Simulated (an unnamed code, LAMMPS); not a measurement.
# How settings change the result for liquid (K,Li)2CO3 at 1000 K (186 atoms), part 3 of 4

Aim: see how far forces, energy, pressure and gap of liquid (K,Li)2CO3 at 1000 K (186 atoms) move when the settings change, and what each change costs. A setting counts as converged where the r.m.s. difference of forces stays under 1 % of the r.m.s. force.

unnamed code; Kohn-Sham DFT, PBE, PAW (set soft_2), plane waves.

The cell: 31 C, 93 O, 24 K and 38 Li. The starting topology of bonds comes from the classical model. Sampling is at Γ alone, for a cell whose shortest periodic width is 14 Å.

So far. Step 5 (Functional LDA): Forces differ from the reference by 309 meV/Å r.m.s., 13 % of their size; the pressure by -5.0 GPa and the gap by -0.11 eV. Step 6 (Cutoff 250 eV): Forces differ from the reference by 282 meV/Å r.m.s., 12 % of their size, far over a tolerance of 1 %; the energy by +1109 meV/atom, the pressure by +0.35 GPa and the gap by +0.017 eV. The setting is coarser than the default on purpose.

### Step 7. Charge +1 (smearing 0.025 eV, spin polarised)

One electron is taken out with the atoms held, which probes the frontier levels; spin is allowed. Besides, the occupations change to fermi-dirac smearing of 0.025 eV.

Contents of input.yaml:

```yaml
crystal:
  lattice:
    - [13.88403, 0.0, 0.0]
    - [0.0, 13.88403, 0.0]
    - [0.0, 0.0, 13.88403]
  atoms:
    [... the 186 atom lines of step 3 ...]
total_charge: 1
kpoints:
  mp_grid: { grid: [1, 1, 1] }
hamiltonian:
  xc: pbe
scf:
  occupations: { method: fermi_dirac, width: 0.025 }
  lower_state_search: "off"
output:
  forces: true
  stress: true
  populations: intrinsic
  dos:
    method: { smearing: { sigma: 0.1 } }
    de: 0.1
    projected: { site_lists: { C: [C], K: [K], Li: [Li], O: [O] } }
  eigenvalues: true
  write_density: true
  write_potential: true
  volumetric_format: npy
magnetization:
  spin_polarized: true
```

Run with:

```sh
$ dft run input.yaml --threads 8 --pin off --max-ram 15872MiB --backend cpu --events-out ev --progress --plain --runs-dir out
```

Numbers of over 12 decimals in the logs are rounded to 6 here.

The program printed:

```text
[...]
Crystal: 186 atoms, lattice volume = 2676.373 Å³
Basis set: ecut = 420 eV, 52299 PW (Γ), exchange–correlation on 192×192×192 points (8 copies of the dense FFT grid, shifted against one another)
Bands: 692, of which v1, the nominal top of the filled ones, is band 506 counted from 1 (505 counted from 0)
Symmetry: 1 space group operations
[...]
k-points: 1
[...]
SCF iter   1: F=—  HF=-105368.578703 eV  |F-HF|=—  |Δ(HF+E_count)|=         —  Δρ=3.78e-2 (↑3.78e-2 ↓3.78e-2)  dr2=1.87e2  dr2_m=0.00e0  M=0.000 μB ∫|m|=0.000 μB  β_m=0.30  ethr=3.10e-3  ⟨swp⟩=6.0  Hψ=3049  notcnv=0  defer=158
[...]
SCF iter   3: F=—  HF=-105311.463991 eV  |F-HF|=—  |Δ(HF+E_count)|=    1.88e1  Δρ=1.46e-2 (↑1.46e-2 ↓1.46e-2)  dr2=2.86e1  dr2_m=0.00e0  M=0.000 μB ∫|m|=0.000 μB  β_m=0.48  ethr=3.10e-3  ⟨swp⟩=4.0  Hψ=1796  notcnv=0  defer=178
[...]
SCF iter  48: F=-105305.110607 eV  HF=-105305.110607 eV  |F-HF|=7.04e-9  |Δ(HF+E_count)|=  5.97e-10  Δρ=5.42e-7 (↑1.89e-7 ↓5.42e-7)  dr2=9.43e-9  dr2_m=2.77e-9  M=0.883 μB ∫|m|=0.981 μB  β_m=0.28  ethr=9.52e-12  ⟨swp⟩=6.0  Hψ=6023  notcnv=0
SCF iter  49: F=-105305.110607 eV  HF=-105305.110607 eV  |F-HF|=1.19e-9  |Δ(HF+E_count)|=  3.06e-10  Δρ=2.23e-7 (↑1.37e-7 ↓2.23e-7)  dr2=1.94e-9  dr2_m=5.69e-10  M=0.883 μB ∫|m|=0.981 μB  ethr=1.00e-12  ⟨swp⟩=5.0  Hψ=5959  notcnv=0
SCF 1 converged in 49 iterations: F = -105305.110607 eV  dr2 = 1.94e-9
[...]
SCF converged after 49 iterations
Magnetization: 0.8826 μB (505.9413 up, 505.0587 down)
Absolute magnetization: 0.9815 μB (∫|ρ↑−ρ↓|, with the PAW one-centre terms)
[...]
Per-site moments (μB) at R_I (Å): [(-6.103117548035641e-5, 0.470755), (0.00215912, 0.503546), (0.000941308, 0.542189), (0.00102142, 0.470755), (-0.000987345, [...]
Free energy (F): -105305.110607 eV
[...]
Internal energy: -105305.042879 eV  (E = F + TS)
E sigma→0 (E₀):  -105305.076743 eV
Entropy (-TS):   -0.067728 eV (-0.364 meV/atom)
Fermi energy:    2.636817 eV
[...]
Σ components = -105305.110607   (vs F -105305.110607, Δ=0.00e0)
--- Forces (eV/Å), atoms counted from 1 ---
  atom   1  C     -2.44377931     5.81942905    -5.05829394
  atom   2  O     -5.02825423    -4.20137267    -7.74125765
  atom   3  O     -0.74725049    -0.44013404    -0.38232210
  atom   4  O     10.08694105    -2.05102171    12.20938984
[...]
atom 186  Li    -0.03478495    -0.56617723     0.18850335
  max |Σ_I F_I| component: 5.30e-5 eV/Å
--- Stress (GPa, compression-positive) ---
        4.398689       0.208956       1.641485
        0.208956       4.388098      -0.739404
        1.641486      -0.739404       4.477711
  P = ⅓ Tr σ = 4.4215 GPa (44.215 kbar)
--- Band table (eV) ---
[...]
--- intrinsic populations: 186 sites ---
  site symbol       q [e]    m [muB]
     0      C      3.3703    -0.0003
     1      O      6.7615     0.0037
     2      O      6.7937     0.0015
[...]
185     Li      2.2485    -0.0001
  spilling = -0.000000 (of n_electrons = 1011.000000)
```

Run time: 4.5 min. Hardware: 8 threads of Arm Neoverse V1, shared host; peak memory 8 GiB; 35 min of CPU time.

Keys that differ from the reference: magnetization.spin_polarized = true, scf.lower_state_search = "off", scf.occupations.method = "fermi_dirac", scf.occupations.width = 0.025 and total_charge = 1.

Forces differ from the reference by 78 meV/Å r.m.s., 3.4 % of their size. It took 4.4 times the reference's time (shared host, so rough). The charged cell sits on a uniform background, and 6 levels, counted over both spins, are partly filled, with a moment of 0.88 μB; smearing, self-interaction or a start without moments can each leave the charge so.

Numbers from this run:

| Item | Value |
| --- | --- |
| free energy | -105305.1106 eV |
| free energy per atom | -566.1565 eV/atom |
| SCF cycles | 49 |
| pressure | 4.421 GPa |
| r.m.s. force component | 2.281 eV/Å |
| longest force | 15.97 eV/Å |
| Fermi energy | 2.637 eV |
| levels partly filled by over 2 per cent | 6 |
| total moment | 0.8826 μB |
| absolute moment | 0.9815 μB |

Length of the force by element and coordination:

| element | coordination | atoms | mean length of the force (eV/Å) | spread | least | most |
| --- | --- | --- | --- | --- | --- | --- |
| C | all | 31 | 4.68 | 1.96 | 1.15 | 8.84 |
| K | all | 24 | 0.562 | 0.285 | 0.218 | 1.26 |
| K | 5 | 4 | 0.616 | 0.397 | 0.22 | 1.26 |
| K | 6 | 10 | 0.510 | 0.242 | 0.262 | 0.978 |
| K | 7 | 6 | 0.561 | 0.298 | 0.218 | 1.16 |
| K | 8 | 3 | 0.638 | 0.212 | 0.383 | 0.902 |
| K | 9 | 1 | 0.653 | 0 | 0.653 | 0.653 |
| Li | all | 38 | 0.659 | 0.287 | 0.171 | 1.37 |
| Li | 3 | 6 | 0.776 | 0.248 | 0.361 | 1.19 |
| Li | 4 | 20 | 0.683 | 0.346 | 0.171 | 1.37 |
| Li | 5 | 11 | 0.546 | 0.111 | 0.393 | 0.709 |
| Li | 6 | 1 | 0.730 | 0 | 0.730 | 0.730 |
| O | all | 93 | 3.76 | 2.85 | 0.697 | 16.0 |
| O | 2 | 1 | 2.37 | 0 | 2.37 | 2.37 |
| O | 3 | 8 | 3.86 | 1.88 | 1.65 | 6.66 |
| O | 4 | 43 | 3.73 | 3.02 | 0.697 | 16.0 |
| O | 5 | 37 | 3.69 | 2.65 | 0.957 | 11.1 |
| O | 6 | 4 | 4.99 | 4.11 | 1.35 | 11.9 |

Intrinsic-atomic-orbital charges by element and coordination:

| element | coordination | atoms | mean charge (e) | spread | least | most |
| --- | --- | --- | --- | --- | --- | --- |
| C | all | 31 | 0.608 | 0.019 | 0.558 | 0.645 |
| K | all | 24 | 0.852 | 0.0126 | 0.835 | 0.877 |
| K | 5 | 4 | 0.858 | 0.0045 | 0.851 | 0.863 |
| K | 6 | 10 | 0.858 | 0.0119 | 0.842 | 0.877 |
| K | 7 | 6 | 0.848 | 0.013 | 0.835 | 0.874 |
| K | 8 | 3 | 0.84 | 0.0037 | 0.837 | 0.845 |
| K | 9 | 1 | 0.835 | 0 | 0.835 | 0.835 |
| Li | all | 38 | 0.775 | 0.0138 | 0.751 | 0.804 |
| Li | 3 | 6 | 0.794 | 0.0072 | 0.783 | 0.804 |
| Li | 4 | 20 | 0.772 | 0.012 | 0.751 | 0.795 |
| Li | 5 | 11 | 0.773 | 0.0101 | 0.761 | 0.792 |
| Li | 6 | 1 | 0.752 | 0 | 0.752 | 0.752 |
| O | all | 93 | -0.728 | 0.0458 | -0.875 | -0.64 |
| O | 2 | 1 | -0.649 | 0 | -0.649 | -0.649 |
| O | 3 | 8 | -0.706 | 0.0371 | -0.763 | -0.641 |
| O | 4 | 43 | -0.721 | 0.0405 | -0.824 | -0.64 |
| O | 5 | 37 | -0.739 | 0.0452 | -0.875 | -0.665 |
| O | 6 | 4 | -0.780 | 0.0503 | -0.846 | -0.705 |

States in the cell by windows of 1 eV, zero at the Fermi level; the larger projections on atomic orbitals stand beside the total:

| from (eV) | to (eV) | total up | total down | O p | C p | O s | K p |
| --- | --- | --- | --- | --- | --- | --- | --- |
| -14 | -13 | 17.4 | 17.4 | 0.2 | 0.0 | 0.0 | 34.3 |
| -13 | -12 | 54.3 | 54.3 | 1.1 | 0.2 | 0.1 | 106.6 |
| -12 | -11 | 0.3 | 0.3 | 0.0 | 0.0 | 0.0 | 0.7 |
| -11 | -9 | 0.0 | 0.0 | 0.0 | 0.0 | 0.0 | 0.0 |
| -9 | -8 | 7.9 | 7.8 | 8.8 | 0.3 | 4.1 | 0.1 |
| -8 | -7 | 26.9 | 27.0 | 30.4 | 3.2 | 13.3 | 0.4 |
| -7 | -6 | 61.2 | 60.7 | 77.5 | 26.4 | 13.4 | 0.5 |
| -6 | -5 | 28.0 | 28.5 | 36.1 | 12.3 | 6.7 | 0.2 |
| -5 | -4 | 0.0 | 0.0 | 0.0 | 0.0 | 0.0 | 0.0 |
| -4 | -3 | 7.5 | 7.0 | 13.5 | 0.1 | 0.1 | 0.0 |
| -3 | -2 | 62.4 | 61.5 | 117.9 | 0.5 | 0.4 | 0.2 |
| -2 | -1 | 54.0 | 55.5 | 105.9 | 0.4 | 0.2 | 0.2 |
| -1 | 0 | 30.3 | 28.1 | 57.3 | 0.1 | 0.1 | 0.0 |
| 0 | 1 | 0.8 | 3.0 | 3.7 | 0.0 | 0.0 | 0.0 |
| 1 | 2 | 0.0 | 0.0 | 0.0 | 0.0 | 0.0 | 0.0 |
| 2 | 3 | 1.0 | 1.0 | 0.8 | 0.6 | 0.1 | 0.0 |
| 3 | 4 | 6.2 | 6.1 | 2.4 | 2.4 | 0.9 | 0.0 |
| 4 | 5 | 20.8 | 20.7 | 8.8 | 9.9 | 1.7 | 0.1 |

Between -26 and -14 eV lie 186 more states.

The stored curve holds about 884 of the 1011 electrons; the rest, give or take the few that broadening carries across the Fermi level, lie in deeper levels below its range.

The levels nearest the highest filled one (over half full), pooled over k-points and spins:

| level less the highest filled one (eV) | occupation |
| --- | --- |
| -0.0708 | 0.96 |
| -0.0626 | 0.946 |
| -0.0561 | 0.931 |
| -0.0352 | 0.853 |
| -0.027 | 0.807 |
| 0 | 0.588 |
| 2.09 | 0 |
| 2.10 | 0 |
| 3.10 | 0 |
| 3.10 | 0 |
| 3.40 | 0 |
| 3.40 | 0 |

Spin density in the bc plane at fractional x = 0.261, with atoms of C and O and K and Li within 0.2 Å of it.

Ten even steps from '0' (-0.26 × 1e-2 e/Å³) to '9' (6.82 × 1e-2 e/Å³), each cell a mean:
```
000000000000000000000000179210000000000
000000000000000000000000011110000000000
000000000000000000000000000000000000000
000000000000000000000000000001100000000
000000000000000000000001000482000000000
000000000000000000000000000352000000000
000000000000000000000000000000000000000
000000000000000000000000000000000000000
000000000000000000000000000000000000000
000000000000000000000000000000000000000
000000000000000000000000000000000000000
000000000000000000110000000000000000000
000000010000000000110000000000000000000
000000000000000000000000000000000000000
000000000000000000000000000000000000000
001121000000000000000000000000000000000
000000000000000000000000000000000000000
000000000000000000000000000000000000000
000000000000000000000000000000000000000
000000000000000000000000000000000000000
000000000000000000000000000000000000000
000000000000000000000000000000000000000
000000000000000000000000000000000000000
000000000000000000000000012000000000000
```
Columns run along b (13.9 Å), rows up along c (13.9 Å). Atoms in or near the plane, at fractional coordinates: C at (0.67, 0.87), O at (0.68, 0.20), C at (0.31, 0.73), O at (0.09, 0.35), O at (0.17, 0.48), C at (0.06, 0.04), C at (0.85, 0.61), O at (0.91, 0.68), K at (0.90, 0.88), K at (0.90, 0.38), Li at (0.33, 0.12), Li at (0.42, 0.88).

Valence density in the bc plane at fractional x = 0.261, with atoms of C and O and K and Li within 0.2 Å of it. It is the smooth field of the valence electrons, not physical close to the nuclei.

Ten steps, logarithmic in the rise over the least value, from '0' (0.0 e/Å³) to '9' (6.2 e/Å³), each cell a mean:
```
246764210000000000000002479974211122211
124554200000000243000012468753112577752
111221000000001798301244567653214789873
000000000000001465112467767776433578752
000000000012234543112456545798632234320
000000001245667885311123223566421122210
101222112357777875211111101122111367752
112343212356654432112221100011233589974
101232111223321100011221000134566778753
000011110134210000001110000236777665321
000012332278610001222210000124444432100
001136886334300012465420000001111110000
112357997420000013576521000000000122110
124555664210000001344322210000002567642
247886421101111000011234431000014789863
258997411123443100000134431000013688752
135764211235775321100012222110001244321
011221111235776543200001245532100000000
000000001123444443200002589963100000000
101122100001222222110012589963100000001
432456421003785111233211245531000000234
755688742003885112455420011100111001367
777777531001121002344310011111122111357
567764210001110000111101256642111101123
```
Columns run along b (13.9 Å), rows up along c (13.9 Å). Atoms in or near the plane, at fractional coordinates: C at (0.67, 0.87), O at (0.68, 0.20), C at (0.31, 0.73), O at (0.09, 0.35), O at (0.17, 0.48), C at (0.06, 0.04), C at (0.85, 0.61), O at (0.91, 0.68), K at (0.90, 0.88), K at (0.90, 0.38), Li at (0.33, 0.12), Li at (0.42, 0.88).

### Step 8. Support functions low

The cell is solved in localised support functions.

This step: Kohn-Sham DFT, PBE, PAW (set soft_2), localised support functions (low) (unnamed code).

input.yaml, the sections that differ from step 7:

```yaml
scf:
  occupations: { method: gaussian, width: 0.05 }
  eigensolver: { kind: { support_functions: { accuracy: low } } }
  max_iter: 150
output:
  forces: true
  stress: true
  populations: true
  dos:
    method: { smearing: { sigma: 0.08 } }
    de: 0.1
    projected: { site_lists: { C: [C], K: [K], Li: [Li], O: [O] } }
  eigenvalues: true
# crystal, kpoints, hamiltonian: as in step 7
# total_charge: removed
# magnetization: removed
```

The program printed:

```text
Warning: scf.eigensolver.kind.support_functions: disabling space-group detection — the functions' gradient is summed over unrotated k-points, so no spatial operation reduces the k-mesh or symmetrises the density; time reversal is kept, so that k and −k are solved as one point where they differ and the mesh holds both, and exact exchange and, on two spinor components, a DFT+U term hold to it where the run has them: [...]
settings of this run that can trade accuracy for cost: scf.eigensolver.kind.support_functions; scf.eigensolver.kind.support_functions.accuracy: low [...]
[...]
Crystal: 186 atoms, lattice volume = 2676.373 Å³
Basis set: ecut = 420 eV, 52299 PW (Γ), exchange–correlation on 240×240×240 points (8 copies of the dense FFT grid, shifted against one another)
Bands: 608, of which v1, the nominal top of the filled ones, is band 506 counted from 1 (505 counted from 0)
Symmetry: 1 space group operations
k-points: 1
[...]
SCF iter   1: F=—  HF=-105303.360704 eV  |F-HF|=—  |Δ(HF+E_count)|=         —  Δρ=8.10e-2  dr2=1.91e2  ethr=1.00e-1
[...]
SCF iter  13: F=—  HF=-105303.173117 eV  |F-HF|=—  |Δ(HF+E_count)|=   3.03e-3  Δρ=3.91e-5  dr2=8.82e-5  ethr=3.11e-8  κ⁻¹=1.5e-4(r=7)
SCF iter  14: F=-105303.177934 eV  HF=-105303.177938 eV  |F-HF|=3.17e-6  |Δ(HF+E_count)|=   4.82e-3  Δρ=1.87e-5  dr2=1.91e-5  ethr=8.72e-9
SCF 1 converged in 14 iterations: F = -105303.213901 eV  dr2 = 1.91e-5
[...]
output.dos: on the support functions the solved levels are converged up to 4.878 eV from the Fermi level, so that the curves end at 4.381 eV, below the run's highest bands: a larger scf.n_extra_bands or scf.max_iter (beside forces or a stress its default or more) can extend them
SCF converged after 14 iterations
Stability not checked: this state was not tested for a lower state beside it, because the mixer in use, unlike msr1, does not test its closes by its own steps (another_mixer; see scf.mixing.algorithm and scf.lower_state_search)
Free energy (F): -105303.213901 eV
[...]
Internal energy: -105303.213901 eV  (E = F + TS)
E sigma→0 (E₀):  -105303.213901 eV
Fermi energy:    3.854447 eV
[...]
Σ components = -105303.213901   (vs F -105303.213901, Δ=0.00e0)
--- Forces (eV/Å), atoms counted from 1 ---
  atom   1  C     -2.46994648     5.72229688    -5.10677104
  atom   2  O     -4.95380672    -4.10066768    -7.76840947
  atom   3  O     -0.71730342    -0.42854936    -0.38558574
  atom   4  O     10.13546254    -2.02153610    12.21547037
[...]
atom 186  Li    -0.07673535    -0.61664921     0.22886456
  max |Σ_I F_I| component: 3.84e-3 eV/Å
--- Stress (GPa, compression-positive) ---
        4.176159       0.205107       1.647630
        0.205108       4.168671      -0.778305
        1.647630      -0.778305       4.282508
  P = ⅓ Tr σ = 4.2091 GPa (42.091 kbar)
--- Band table (eV) ---
[...]
--- Löwdin populations: 186 sites ---
  site symbol       q [e]
     0      C      3.3257
     1      O      6.6637
     2      O      6.7081
[...]
185     Li      2.2471
  spilling = 0.009228 (of n_electrons = 1012.000000)
[...]
```

Run time: 3.6 min. Hardware: 8 threads; peak memory 8.1 GiB; 28 min of CPU time.

The program notes that the band table was not solved further than the SCF left it and it switched symmetry off.

Keys that differ from the reference: support_functions.accuracy = "low" and scf.max_iter = 150.

Forces differ from the reference by 5.6 meV/Å r.m.s., 0.24 % of their size, well within a tolerance of 1 %; the energy by -4.9 meV/atom and the pressure by -0.021 GPa. It took 3.6 min and 14 cycles; the reference's time can't be set against it, since the two runs asked for unlike analyses.

### Step 9. Functional r2SCAN (500 eV)

The meta-GGA r2SCAN uses the kinetic energy density as well as the density and its gradient. Besides, the cutoff goes from 420 to 500 eV.

This step: Kohn-Sham DFT, r2SCAN, PAW (set soft_2), plane waves (unnamed code).

input.yaml, the sections that differ from step 8:

```yaml
hamiltonian:
  xc: r2scan
scf:
  occupations: { method: gaussian, width: 0.05 }
output:
  forces: true
  stress: true
  populations: true
  dos:
    method: { smearing: { sigma: 0.15 } }
    de: 0.1
    projected: { site_lists: { C: [C], K: [K], Li: [Li], O: [O] } }
  eigenvalues: true
# crystal, kpoints: as in step 8
```

The program printed:

```text
[...]
Crystal: 186 atoms, lattice volume = 2676.373 Å³
Basis set: ecut = 500 eV, 67715 PW (Γ), exchange–correlation on 432×432×432 points (64 copies of the dense FFT grid, shifted against one another)
Bands: 692, of which v1, the nominal top of the filled ones, is band 506 counted from 1 (505 counted from 0)
Symmetry: 1 space group operations
[...]
k-points: 1
[...]
SCF iter   1: F=—  HF=-105565.065006 eV  |F-HF|=—  |Δ(HF+E_count)|=         —  Δρ=8.52e-3  dr2=1.87e0  dr2_τ=1.77e1  ethr=1.77e-3  ⟨swp⟩=6.0  Hψ=3017  notcnv=0  defer=92
[...]
SCF iter  10: F=—  HF=-105568.115390 eV  |F-HF|=—  |Δ(HF+E_count)|=   5.35e-7  Δρ=3.04e-6  dr2=2.51e-7  dr2_τ=3.50e-8  ethr=1.42e-10  ⟨swp⟩=2.0  Hψ=955  notcnv=0  defer=181
SCF iter  11: F=-105568.115390 eV  HF=-105568.115390 eV  |F-HF|=3.58e-8  |Δ(HF+E_count)|=   1.88e-7  Δρ=8.37e-7  dr2=2.71e-8  dr2_τ=2.23e-9  ethr=9.88e-12  ⟨swp⟩=15.0  Hψ=4140  notcnv=0
SCF 1 converged in 11 iterations: F = -105568.115390 eV  dr2 = 2.71e-8
[...]
SCF converged after 11 iterations
Free energy (F): -105568.115390 eV
[...]
Internal energy: -105568.115390 eV  (E = F + TS)
E sigma→0 (E₀):  -105568.115390 eV
Fermi energy:    3.648566 eV
[...]
Σ components = -105568.115390   (vs F -105568.115390, Δ=0.00e0)
--- Forces (eV/Å), atoms counted from 1 ---
  atom   1  C     -2.16122432     5.45393868    -5.01809857
  atom   2  O     -5.00972884    -3.68790060    -7.62456582
  atom   3  O     -0.70596582    -0.90094739    -0.35361716
  atom   4  O      9.77810637    -1.71215969    11.90120161
[...]
atom 186  Li    -0.07878081    -0.62985501     0.24160729
  max |Σ_I F_I| component: 5.46e-4 eV/Å
--- Stress (GPa, compression-positive) ---
        1.755895       0.205099       1.594915
        0.205101       1.535872      -0.685684
        1.594918      -0.685684       1.845409
  P = ⅓ Tr σ = 1.7124 GPa (17.124 kbar)
--- Band table (eV) ---
[...]
--- Löwdin populations: 186 sites ---
  site symbol       q [e]
     0      C      3.2796
     1      O      6.6890
     2      O      6.7317
[...]
185     Li      2.2358
  spilling = 0.008970 (of n_electrons = 1012.000000)
```

Wall time 2 min (8 threads); peak memory 8.9 GiB.

Forces differ from the reference by 228 meV/Å r.m.s., 9.9 % of their size; the pressure by -2.5 GPa and the gap by +0.43 eV. It took 2 min and 11 cycles; the reference's time can't be set against it, since the two runs asked for unlike analyses.

### Step 10. Cost against change

Each row is set against the plane-wave reference (Kohn-Sham DFT, PBE, PAW (set soft_2), plane waves; r.m.s. force component 2.30 eV/Å). Energies are set beside the reference only for runs with its functional, potentials and electron count. The program adds a Pulay correction for the finite basis to its stress, so pressure follows the cutoff otherwise than in a code without one. Times are for 8 threads of Arm Neoverse V1, shared host. The reference's time includes grids, which some other runs skip.

| run | Δ force, r.m.s. (meV/Å) | share of r.m.s. force (%) | Δ energy (meV/atom) | Δ pressure (GPa) | Δ gap (eV) | cycles | time | host memory (GiB) |
| --- | --- | --- | --- | --- | --- | --- | --- | --- |
| reference | - | - | - | - | - | 11 | 61 s | 4.5 |
| spin polarised § | 0.007 | 3.0e-4 | 0 | 0 | 0 | 16 | 87 s | 7.3 |
| functional LDA | 309 | 13.4 | - | -4.98 | -0.105 | 12 | 58 s | 4.3 |
| cutoff 250 eV | 282 | 12.3 | 1109 | 0.350 | 0.0166 | 12 | 34 s | 2.4 |
| charge +1 (smearing 0.025 eV, spin polarised) | 78.1 | 3.39 | - | - | - | 49 | 4.5 min | 8.0 |
| support functions low | 5.57 | 0.242 | -4.89 | -0.0213 | 0.002 | 14 | 3.6 min | 8.1 |
| functional r2SCAN (500 eV) | 228 | 9.88 | - | -2.52 | 0.431 | 11 | 2 min | 8.9 |

§ No starting moments were typed, so this run doesn't test for magnetism.

[end of part 3 of 4]

[Logs are printed without paths, hosts, clocks, repeated set-up lines and the standing remarks that a program may print on its own settings, such as how far it seeks lower states.]

[Hosts, paths, dates, database ids (printed as entryN), source tags and the programs' standing remarks are cut or masked in the printed files.]
